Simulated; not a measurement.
Computed results, one entry a study.

```xyz
2
Lattice="4.021 0.000 0.000 -2.011 3.482 0.000 0.000 0.000 31.386" Properties=species:S:1:pos:R:3 subject="The germanene monolayer between two gates" method="plane-wave DFT, PBE-D3(BJ), built-in PAW (and 2 further levels or steps)" program="unnamed code" settings_of_one_run="cutoff 420 eV, 72×72×1 k-mesh, Fermi-Dirac occupations, smearing width 0.02585 eV, 1 layers, stack germanene monolayer, gates two, alike, added electrons 0, distance from the layer to a gate 4 Å" cost="13 runs, 17 min in all on 8 threads of Arm Neoverse N1, shared host (the runs of this entry)" notes="Spin-orbit coupling is left out." gap_with_uncharged_gates="none" gate_voltage_at_6x1e13_holes_per_cm2="-1.92 V" fermi_level_shift_at_6x1e13_holes_per_cm2="-0.47 eV" gate_voltage_at_6x1e13_electrons_per_cm2="+1.87 V" fermi_level_shift_at_6x1e13_electrons_per_cm2="+0.44 eV" total_capacitance_near_4x1e13_holes_per_cm2="5.50 µF/cm²" mean_quantum_capacitance_near_4x1e13_holes_per_cm2="33 µF/cm²"
Ge    2.011    1.161   15.350
Ge    0.000    2.322   16.036
```

[Logs are printed without paths, hosts, clocks, repeated set-up lines and the standing remarks that a program may print on its own settings, such as how far it seeks lower states.]

[Hosts, paths, dates, database ids (printed as entryN), source tags and the programs' standing remarks are cut or masked in the printed files.]

[Maps of the electrostatic potential energy from the program leave out the sawtooth potential of an applied field or a dipole correction, so their vacuum need not be flat; planar profiles and work functions include it.]
